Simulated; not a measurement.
# Generalised stacking fault on (112) of a Nb-Li solid solution (54 atoms): cheaper and dearer calculations compared

One fixed geometry of generalised stacking fault on (112) of a Nb-Li solid solution (54 atoms) is solved on a ladder of settings. A setting counts as converged where the r.m.s. difference of forces stays under 1 % of the r.m.s. force.

Calculated with an electronic-structure code; Kohn-Sham DFT, PBE, PAW (set soft_2), plane waves.

## Step 1: The starting structure

The cell holds 54 atoms: 30 Nb and 24 Li. Its edges and angles: a = 8.820 Å, b = 4.801 Å, c = 25.158 Å, α = 90.0°, β = 88.3°, γ = 90.0°. It derives from Nb and Li. Bcc Nb lattice (a = 3.3949 Å, the value set for the mixture), cell with z along [112], 3 x 1 x 3 periods; the third cell vector is tilted by 0.250 of 1/2<111> (its sense, twinning or antitwinning, isn't checked) and lengthened by 0.2 Å, so the cell holds one fault; displaced by a Gaussian of 0.01 Å; 24 of 54 Nb sites given to Li at random (lattice constant by Vegard's rule between Nb and Li).

What the set-up can't give: The cell is under 6 Å thick along one periodic direction, so every atom has periodic images of itself close by, which move with it. The host structure and its lattice constant were typed by rule, without a check against the phase diagram.

## Step 2: Plane-wave single point

This run is the reference for what follows, at a cutoff of 420 eV.

input.yaml

```yaml
crystal:
  lattice:
    - [8.82021, 0.0, 0.0]
    - [0.0, 4.80111, 0.0]
    - [0.73499, 0.0, 25.14732]
  atoms:
    - { symbol: Nb, position: [0.58558, 0.99947, 0.99218] }
    - { symbol: Nb, position: [0.24948, 0.00111, 0.99115] }
    - { symbol: Li, position: [0.91843, 0.00176, 0.9917] }
    - { symbol: Nb, position: [0.77426, 0.49721, 0.05379] }
    - { symbol: Nb, position: [0.44049, 0.50134, 0.05439] }
    - { symbol: Li, position: [0.10728, 0.50079, 0.05474] }
    - { symbol: Li, position: [0.87901, 0.00146, 0.10948] }
    - { symbol: Li, position: [0.54514, 0.00013, 0.11046] }
    - { symbol: Nb, position: [0.21153, 0.99986, 0.11033] }
    - { symbol: Nb, position: [0.65357, 0.49904, 0.16508] }
    - { symbol: Li, position: [0.32209, 0.5014, 0.16508] }
    - { symbol: Li, position: [0.98596, 0.49827, 0.1651] }
    - { symbol: Nb, position: [0.76008, 0.99869, 0.22063] }
    - { symbol: Nb, position: [0.42639, 0.00201, 0.21994] }
    - { symbol: Li, position: [0.09184, 0.99825, 0.21994] }
    - { symbol: Li, position: [0.86634, 0.50004, 0.27551] }
    - { symbol: Li, position: [0.53226, 0.49971, 0.27512] }
    - { symbol: Li, position: [0.19794, 0.50076, 0.27439] }
    - { symbol: Li, position: [0.63891, 0.00071, 0.33064] }
    - { symbol: Li, position: [0.30573, 0.00508, 0.33017] }
    - { symbol: Li, position: [0.97332, 0.99838, 0.3307] }
    - { symbol: Nb, position: [0.74607, 0.50104, 0.38487] }
    - { symbol: Nb, position: [0.41319, 0.49757, 0.3858] }
    - { symbol: Li, position: [0.07746, 0.49898, 0.38556] }
    - { symbol: Nb, position: [0.85265, 0.00098, 0.44071] }
    - { symbol: Nb, position: [0.51846, 0.00081, 0.44102] }
    - { symbol: Li, position: [0.18407, 0.00361, 0.44099] }
    - { symbol: Nb, position: [0.62445, 0.501, 0.49625] }
    - { symbol: Nb, position: [0.29164, 0.4988, 0.49601] }
    - { symbol: Li, position: [0.95739, 0.50142, 0.49596] }
    - { symbol: Nb, position: [0.73199, 0.99869, 0.55094] }
    - { symbol: Nb, position: [0.39708, 0.00473, 0.54988] }
    - { symbol: Nb, position: [0.06502, 0.00037, 0.55086] }
    - { symbol: Nb, position: [0.83858, 0.50211, 0.60604] }
    - { symbol: Li, position: [0.50435, 0.50218, 0.6064] }
    - { symbol: Li, position: [0.17077, 0.50218, 0.60614] }
    - { symbol: Nb, position: [0.61081, 0.99371, 0.6612] }
    - { symbol: Li, position: [0.27891, 0.99922, 0.66148] }
    - { symbol: Li, position: [0.945, 0.00199, 0.66046] }
    - { symbol: Nb, position: [0.71832, 0.49864, 0.71581] }
    - { symbol: Li, position: [0.38664, 0.50163, 0.71604] }
    - { symbol: Nb, position: [0.05254, 0.50192, 0.71598] }
    - { symbol: Nb, position: [0.82558, 0.99908, 0.77107] }
    - { symbol: Nb, position: [0.49205, 0.99828, 0.77183] }
    - { symbol: Nb, position: [0.15946, 0.00102, 0.77176] }
    - { symbol: Nb, position: [0.59846, 0.50165, 0.82658] }
    - { symbol: Nb, position: [0.26245, 0.50277, 0.82574] }
    - { symbol: Li, position: [0.93076, 0.50352, 0.82697] }
    - { symbol: Nb, position: [0.70282, 0.00143, 0.88108] }
    - { symbol: Nb, position: [0.37166, 0.00151, 0.88147] }
    - { symbol: Nb, position: [0.03561, 0.00062, 0.88076] }
    - { symbol: Nb, position: [0.8108, 0.49809, 0.93645] }
    - { symbol: Li, position: [0.47658, 0.50147, 0.93643] }
    - { symbol: Li, position: [0.14418, 0.50072, 0.93671] }
kpoints:
  mp_grid: { grid: [2, 4, 1] }
hamiltonian:
  xc: pbe
scf:
  occupations: { method: fermi_dirac, width: 0.1 }
output:
  forces: true
  stress: true
  populations: intrinsic
  dos:
    method: { smearing: { sigma: 0.15 } }
    de: 0.1
    projected: { site_lists: { Li: [Li], Nb: [Nb] } }
  eigenvalues: true
  write_density: true
  write_potential: true
  volumetric_format: npy
  elf: true
```

Launch:

```console
$ dft run input.yaml --threads 4 --pin off --max-ram 8192MiB --backend cpu --events-out ev --progress --plain --runs-dir out
```

Numbers of over 12 decimals in the logs are rounded to 6 here.

The log of the run:

```text
Engine: dft, aarch64-unknown-linux-gnu
Pseudopotentials: kind: paw
Pseudopotential: Nb, paw, valence charge 13, recommended cutoff 420 eV (normal), Nb.paw
Pseudopotential: Li, paw, valence charge 3, recommended cutoff 420 eV (normal), Li.paw
[... 5 lines on functional and potentials left out ...]
Crystal: 54 atoms, lattice volume = 1064.908 Å³
Basis set: ecut = 420 eV, 20749 PW (Γ), exchange–correlation on 120×72×360 points (8 copies of the dense FFT grid, shifted against one another)
Bands: 285, of which v1, the nominal top of the filled ones, is band 231 counted from 1 (230 counted from 0)
Symmetry: 1 space group operations
Space group: P1 (ITA 1), of the structure as read, at distance tolerance 1.0e-4 Å
k-points: 6 of 8 (time reversal used)
[... 5 lines on functional and potentials left out ...]
Initial density: superposition of atomic densities (neutral atoms: chi_scale 0, normalization atom), corrected by the library's trained network
Initial wavefunctions: pseudopotential atomic-orbital guess
Functional: x = pbe(κ = 0.804, μ = 0.219515), c = pbe(β = 0.066725)
SCF iter   1: F=—  HF=-141453.996483 eV  |F-HF|=—  |Δ(HF+E_count)|=         —  Δρ=8.81e-3  dr2=3.54e1  ethr=1.77e-3  ⟨swp⟩=10.0  Hψ=8381  notcnv=0
preconditioner: auto → Kerker (q_TF=auto, 2.374 Å⁻¹)  [metal: Δε(μ)=0.008 eV  Ē_g=2.510 eV  σ=0.100 eV  W_gap=0.02  n_scr=234 (ndim 8)  ℏωp=15.0 eV  f_vac=0.000  D(μ)=65.25/eV (n_scr^D=678)]
SCF iter   2: F=—  HF=-141453.841116 eV  |F-HF|=—  |Δ(HF+E_count)|=   1.55e-1  Δρ=3.75e-3  dr2=5.67e0  ethr=1.77e-3  ⟨swp⟩=1.3  Hψ=1970  notcnv=0
SCF iter   3: F=—  HF=-141453.792872 eV  |F-HF|=—  |Δ(HF+E_count)|=   4.82e-2  Δρ=9.24e-4  dr2=3.55e-2  ethr=1.23e-3  ⟨swp⟩=1.0  Hψ=1710  notcnv=0
SCF iter   4: F=—  HF=-141453.791494 eV  |F-HF|=—  |Δ(HF+E_count)|=   1.38e-3  Δρ=3.01e-4  dr2=3.37e-3  ethr=7.68e-6  ⟨swp⟩=2.0  Hψ=1883  notcnv=0
SCF iter   5: F=—  HF=-141453.791299 eV  |F-HF|=—  |Δ(HF+E_count)|=   1.95e-4  Δρ=9.84e-5  dr2=3.90e-4  ethr=7.30e-7  ⟨swp⟩=2.0  Hψ=2110  notcnv=0
SCF iter   6: F=—  HF=-141453.791283 eV  |F-HF|=—  |Δ(HF+E_count)|=   1.62e-5  Δρ=4.15e-5  dr2=7.37e-5  ethr=8.43e-8  ⟨swp⟩=2.0  Hψ=2144  notcnv=0
SCF iter   7: F=—  HF=-141453.791097 eV  |F-HF|=—  |Δ(HF+E_count)|=   1.86e-4  Δρ=1.16e-5  dr2=4.07e-6  ethr=1.60e-8  ⟨swp⟩=2.0  Hψ=2254  notcnv=0
SCF iter   8: F=—  HF=-141453.791096 eV  |F-HF|=—  |Δ(HF+E_count)|=   3.20e-7  Δρ=3.56e-6  dr2=3.78e-7  ethr=8.81e-10  ⟨swp⟩=2.0  Hψ=2349  notcnv=0
SCF iter   9: F=-141453.791096 eV  HF=-141453.791096 eV  |F-HF|=3.18e-8  |Δ(HF+E_count)|=   2.72e-8  Δρ=1.19e-6  dr2=4.47e-8  ethr=2.16e-11  ⟨swp⟩=12.3  Hψ=10385  notcnv=0
SCF 1 converged in 9 iterations: F = -141453.791096 eV  dr2 = 4.47e-8
  greatest PAW one-centre occupation: 1.000 electrons in one spin orbital (limit 2), on the Li atom at site 47 (counted from 0), in its partial waves of l = 0
SCF converged after 9 iterations
Free energy (F): -141453.791096 eV
Harris-Foulkes:  -141453.791096 eV  (|F-HF|=3.18e-8)
Internal energy: -141451.683175 eV  (E = F + TS)
E sigma→0 (E₀):  -141452.737136 eV
Entropy (-TS):   -2.107921 eV (-39.036 meV/atom)
Fermi energy:    9.217201 eV
--- Per-component energies (eV) ---
  E_band       = -6987.998996
  E_kinetic    = 12197.729139
  E_local      = -53616.408534  (includes V_loc(G=0)·N_el)
  E_nonlocal   = 2819.159114
  E_hartree    = 20872.157339
  E_xc         = -5439.438921
  E_vxc        = -6606.959490  (∫ρ·V_xc dr)
  E_paw        = -92704.011718  (= ΣΔE_a)
  E_vpaw       = -3525.824784  (= ΣTr[D̂ρ^β])
  E_aug_tail   = 0.000580  (compensation charges beyond the density's cutoff)
  E_ewald      = -25580.870173
  E_smearing   = -2.107921  (= −TS)
  E_closure    = 0.000000  (closes the sum)
  Σ components = -141453.791096   (vs F -141453.791096, Δ=0.00e0)
--- Forces (eV/Å), atoms counted from 1 ---
  atom   1  Nb     0.10689080     0.02396605     0.21789948
  atom   2  Nb     1.63209862    -0.00654745     0.98100767
  atom   3  Li     0.06867243    -0.04086982     0.20919596
  atom   4  Nb    -2.13869759     0.05419799    -0.71565408
  atom   5  Nb     0.02848677    -0.01354106    -0.26435289
  atom   6  Li    -0.08636535    -0.00574783    -0.19266859
  atom   7  Li    -0.18524456    -0.04053535     0.06452164
  atom   8  Li     0.35337450     0.00101158    -0.02435271
  atom   9  Nb     1.65051830     0.02030238    -1.16748909
  atom  10  Nb    -0.34721838    -0.01128004     0.10830002
  atom  11  Li    -0.20888654    -0.00546206     0.03315006
  atom  12  Li     0.04077462     0.00989651    -0.12508270
  atom  13  Nb    -2.07817884     0.01705707    -1.01848061
  atom  14  Nb     1.82688197    -0.01198346    -1.19672634
[...]
atom  53  Li    -0.23398992    -0.01129492     0.02555664
  atom  54  Li     0.14810340     0.00135992     0.06758797
  max |Σ_I F_I| component: 1.43e-5 eV/Å
--- Stress (GPa, compression-positive) ---
      -11.020503       0.021859       0.047612
        0.021859      -9.947995       0.036647
        0.047612       0.036647     -10.012659
  P = ⅓ Tr σ = -10.3271 GPa (-103.271 kbar)
--- Band table (eV; the first three rows and the last of 6) ---
  k-point 0: bands = ["-45.8518", "-45.8401", "-45.8104", "-45.7167", [... 269 levels ...], "11.0197", "11.0363", "11.1126", "11.1377", "11.1853", "11.2212", "11.2773", "11.3400", "11.3674", "11.3824", "11.4755", "11.5247"]
[...]
--- intrinsic populations: 54 sites ---
  site symbol       q [e]
     0     Nb     13.0781
     1     Nb     13.3212
     2     Li      2.6567
[...]
53     Li      2.6419
  spilling = 0.000000 (of n_electrons = 462.000000)
```

Wall time 91 s (4 threads of Arm Neoverse V2, shared host); peak memory 4.5 GiB.

The run gave:

| Property | Result |
| --- | --- |
| free energy | -141453.7911 eV |
| free energy per atom | -2619.5147 eV/atom |
| SCF cycles | 9 |
| pressure | -10.33 GPa |
| r.m.s. force component | 0.5183 eV/Å |
| longest force | 2.427 eV/Å |
| Fermi energy | 9.217 eV |
| levels partly filled by over 2 per cent | 142 |

The r.m.s. force component of 0.52 eV/Å and the pressure of -10 GPa set the scale for the differences below.

## Step 3: Γ point alone

Γ alone is the cheapest sampling; it is sound only if the cell is large enough.

input.yaml, the sections that differ from step 2:

```yaml
kpoints:
  mp_grid: { grid: [1, 1, 1] }
output:
  forces: true
  stress: true
  populations: true
  dos:
    method: { smearing: { sigma: 0.1 } }
    de: 0.1
    projected: { site_lists: { Li: [Li], Nb: [Nb] } }
  eigenvalues: true
# crystal, hamiltonian, scf: as in step 2
```

The log of the run:

```text
[...]
Crystal: 54 atoms, lattice volume = 1064.908 Å³
Basis set: ecut = 420 eV, 20749 PW (Γ), exchange–correlation on 120×72×360 points (8 copies of the dense FFT grid, shifted against one another)
Bands: 285, of which v1, the nominal top of the filled ones, is band 231 counted from 1 (230 counted from 0)
Symmetry: 1 space group operations
[...]
k-points: 1
[...]
SCF iter   1: F=—  HF=-141466.819110 eV  |F-HF|=—  |Δ(HF+E_count)|=         —  Δρ=1.76e-2  dr2=5.87e1  ethr=1.77e-3  ⟨swp⟩=14.0  Hψ=1596  notcnv=0
[...]
SCF iter  10: F=-141465.559907 eV  HF=-141465.559907 eV  |F-HF|=4.41e-8  |Δ(HF+E_count)|=   1.87e-8  Δρ=1.16e-6  dr2=5.66e-8  ethr=2.16e-11  ⟨swp⟩=7.0  Hψ=993  notcnv=0
SCF 1 converged in 10 iterations: F = -141465.559907 eV  dr2 = 5.66e-8
[...]
SCF converged after 10 iterations
Free energy (F): -141465.559907 eV
[...]
Internal energy: -141463.706948 eV  (E = F + TS)
E sigma→0 (E₀):  -141464.633428 eV
Entropy (-TS):   -1.852959 eV (-34.314 meV/atom)
Fermi energy:    9.290746 eV
[...]
--- Forces (eV/Å), atoms counted from 1 ---
  atom   1  Nb     1.05015815     0.02206582     0.47054912
  atom   2  Nb     1.80968311     0.00624685     1.42334542
  atom   3  Li    -0.28069427    -0.04122831     0.26029199
  atom   4  Nb    -2.37043736     0.05443983    -1.22420991
  atom   5  Nb    -0.96537341    -0.02646757    -0.30894657
  atom   6  Li     0.43389507    -0.00503180    -0.16905826
  atom   7  Li    -0.55068912    -0.04112507    -0.26577990
  atom   8  Li     0.49486076     0.00352885    -0.14933596
  atom   9  Nb     2.02748101     0.02333197    -1.29140994
  atom  10  Nb    -1.65433693    -0.01457735    -0.64982705
  atom  11  Li    -0.12877484    -0.00355451    -0.03549270
  atom  12  Li     0.11501028     0.00907527    -0.11663285
  atom  13  Nb    -0.72223496     0.02610876     0.38429788
  atom  14  Nb     2.13882408    -0.01103250    -1.75187516
[...]
atom  53  Li    -0.29510317    -0.01214780     0.03701675
  atom  54  Li     0.31549153    -0.00033718     0.10140813
  max |Σ_I F_I| component: 4.42e-5 eV/Å
--- Stress (GPa, compression-positive) ---
       -9.627336       0.024536       3.986771
        0.024536     -23.013966       0.045886
        3.986771       0.045886      -5.593842
  P = ⅓ Tr σ = -12.7450 GPa (-127.450 kbar)
--- Band table (eV) ---
[...]
--- Löwdin populations: 54 sites ---
  site symbol       q [e]
     0     Nb     13.0113
     1     Nb     13.2440
     2     Li      2.6341
[...]
53     Li      2.5843
  spilling = 0.008015 (of n_electrons = 462.000000)
```

Run time: 9.6 s. Hardware: 4 threads; peak memory 1.2 GiB; 36 s of CPU time.

Forces differ from the reference by 567 meV/Å r.m.s., 109 % of their size, far over a tolerance of 1 %; the energy by -218 meV/atom and the pressure by -2.4 GPa. The setting is coarser than the default on purpose.

## Step 4: Functional r2SCAN (500 eV)

The meta-GGA r2SCAN uses the kinetic energy density as well as the density and its gradient. Besides, the cutoff goes from 420 to 500 eV.

This step: Kohn-Sham DFT, r2SCAN, PAW (set soft_2), plane waves.

input.yaml, the sections that differ from step 3:

```yaml
kpoints:
  mp_grid: { grid: [2, 4, 1] }
hamiltonian:
  xc: r2scan
output:
  forces: true
  stress: true
  populations: true
  dos:
    method: { smearing: { sigma: 0.08 } }
    de: 0.1
    projected: { site_lists: { Li: [Li], Nb: [Nb] } }
  eigenvalues: true
# crystal, scf: as in step 3
```

The log of the run:

```text
[...]
Crystal: 54 atoms, lattice volume = 1064.908 Å³
Basis set: ecut = 500 eV, 27065 PW (Γ), exchange–correlation on 288×144×768 points (64 copies of the dense FFT grid, shifted against one another)
Bands: 285, of which v1, the nominal top of the filled ones, is band 231 counted from 1 (230 counted from 0)
Symmetry: 1 space group operations
[...]
k-points: 6 of 8 (time reversal used)
[...]
SCF iter   1: F=—  HF=-141801.899090 eV  |F-HF|=—  |Δ(HF+E_count)|=         —  Δρ=1.11e-2  dr2=3.64e1  dr2_τ=4.41e-1  ethr=1.77e-3  ⟨swp⟩=10.2  Hψ=7789  notcnv=0
[...]
SCF iter  16: F=—  HF=-141801.961927 eV  |F-HF|=—  |Δ(HF+E_count)|=   4.88e-8  Δρ=1.61e-6  dr2=1.53e-7  dr2_τ=7.30e-9  ethr=2.16e-11  ⟨swp⟩=5.3  Hψ=4937  notcnv=0
SCF iter  17: F=-141801.961927 eV  HF=-141801.961927 eV  |F-HF|=6.38e-8  |Δ(HF+E_count)|=   1.28e-9  Δρ=1.06e-6  dr2=7.19e-8  dr2_τ=2.85e-9  ethr=2.16e-11  ⟨swp⟩=2.0  Hψ=4166  notcnv=0
SCF 1 converged in 17 iterations: F = -141801.961927 eV  dr2 = 7.19e-8
[...]
SCF converged after 17 iterations
Free energy (F): -141801.961927 eV
[...]
Internal energy: -141800.002056 eV  (E = F + TS)
E sigma→0 (E₀):  -141800.981992 eV
Entropy (-TS):   -1.959871 eV (-36.294 meV/atom)
Fermi energy:    9.200771 eV
[...]
Σ components = -141801.961927   (vs F -141801.961927, Δ=0.00e0)
--- Forces (eV/Å), atoms counted from 1 ---
  atom   1  Nb     0.13398578     0.02647250     0.22121848
  atom   2  Nb     1.66828535    -0.00690944     1.02246194
  atom   3  Li     0.07201727    -0.04198248     0.20363523
  atom   4  Nb    -2.18413168     0.05269550    -0.73533130
[...]
atom  54  Li     0.15598067     0.00124650     0.08003781
  max |Σ_I F_I| component: 1.90e-5 eV/Å
--- Stress (GPa, compression-positive) ---
      -11.589792       0.022560       0.096240
        0.022560     -10.548143       0.040237
        0.096240       0.040237     -10.496967
  P = ⅓ Tr σ = -10.8783 GPa (-108.783 kbar)
--- Band table (eV; the first three rows and the last of 6) ---
[...]
--- Löwdin populations: 54 sites ---
  site symbol       q [e]
     0     Nb     12.9620
     1     Nb     13.1703
     2     Li      2.6546
[...]
53     Li      2.6416
  spilling = 0.008946 (of n_electrons = 462.000000)
```

Elapsed: 3.3 min, on 4 threads; peak memory 5.7 GiB; 13 min of CPU time.

The program notes that it cut back its work space to fit the memory limit.

Forces differ from the reference by 38 meV/Å r.m.s., 7.4 % of their size; the pressure by -0.55 GPa. It took 3.3 min and 17 cycles; the reference's time can't be set against it, since the two runs asked for unlike analyses.

## Step 5: Accuracy high

The program's preset is set to high. The cutoff stays at 420 eV, so this doesn't test the plane-wave basis.

This step: Kohn-Sham DFT, PBE, PAW (set soft_2), plane waves.

input.yaml, the sections that differ from step 4:

```yaml
hamiltonian:
  xc: pbe
output:
  forces: true
  stress: true
  populations: true
  dos:
    method: { smearing: { sigma: 0.15 } }
    de: 0.1
    projected: { site_lists: { Li: [Li], Nb: [Nb] } }
  eigenvalues: true
accuracy: high
# crystal, kpoints, scf: as in step 4
```

The log of the run:

```text
[...]
Crystal: 54 atoms, lattice volume = 1064.908 Å³
Basis set: ecut = 420 eV, 20749 PW (Γ), exchange–correlation on 144×80×384 points (8 copies of the dense FFT grid, shifted against one another)
Bands: 285, of which v1, the nominal top of the filled ones, is band 231 counted from 1 (230 counted from 0)
Symmetry: 1 space group operations
[...]
k-points: 6 of 8 (time reversal used)
[...]
SCF iter   1: F=—  HF=-141453.996108 eV  |F-HF|=—  |Δ(HF+E_count)|=         —  Δρ=8.80e-3  dr2=3.54e1  ethr=1.77e-3  ⟨swp⟩=10.0  Hψ=8379  notcnv=0
[...]
SCF iter  10: F=—  HF=-141453.791096 eV  |F-HF|=—  |Δ(HF+E_count)|=   3.32e-9  Δρ=3.65e-7  dr2=3.36e-9  ethr=9.66e-12  ⟨swp⟩=2.2  Hψ=2313  notcnv=0
SCF iter  11: F=-141453.791096 eV  HF=-141453.791096 eV  |F-HF|=2.04e-10  |Δ(HF+E_count)|=  2.62e-10  Δρ=1.45e-7  dr2=4.88e-10  ethr=1.00e-12  ⟨swp⟩=3.3  Hψ=4563  notcnv=0
SCF 1 converged in 11 iterations: F = -141453.791096 eV  dr2 = 4.88e-10
[...]
SCF converged after 11 iterations
Free energy (F): -141453.791096 eV
[...]
Internal energy: -141451.683175 eV  (E = F + TS)
E sigma→0 (E₀):  -141452.737136 eV
Entropy (-TS):   -2.107921 eV (-39.036 meV/atom)
Fermi energy:    9.217201 eV
[...]
Σ components = -141453.791096   (vs F -141453.791096, Δ=0.00e0)
--- Forces (eV/Å), atoms counted from 1 ---
  atom   1  Nb     0.10688778     0.02396602     0.21788060
  atom   2  Nb     1.63209815    -0.00654741     0.98100168
  atom   3  Li     0.06867911    -0.04086983     0.20920373
  atom   4  Nb    -2.13870896     0.05419812    -0.71563426
[...]
atom  54  Li     0.14811334     0.00135987     0.06760572
  max |Σ_I F_I| component: 5.64e-6 eV/Å
--- Stress (GPa, compression-positive) ---
      -11.020496       0.021858       0.047612
        0.021858      -9.947992       0.036647
        0.047612       0.036647     -10.012655
  P = ⅓ Tr σ = -10.3270 GPa (-103.270 kbar)
--- Band table (eV; the first three rows and the last of 6) ---
[...]
--- Löwdin populations: 54 sites ---
  site symbol       q [e]
     0     Nb     12.9886
     1     Nb     13.1983
     2     Li      2.6341
[...]
53     Li      2.6240
  spilling = 0.008393 (of n_electrons = 462.000000)
```

Run time: 94 s. Hardware: 4 threads; peak memory 4.6 GiB.

Forces differ from the reference by 0.009 meV/Å r.m.s., 0.0016 % of their size, well within a tolerance of 1 %.

[end of part 1 of 2]

[Logs are printed without paths, hosts, clocks, repeated set-up lines and the standing remarks that a program may print on its own settings, such as how far it seeks lower states.]

[Hosts, paths, dates, database ids (printed as entryN), source tags and the programs' standing remarks are cut or masked in the printed files.]
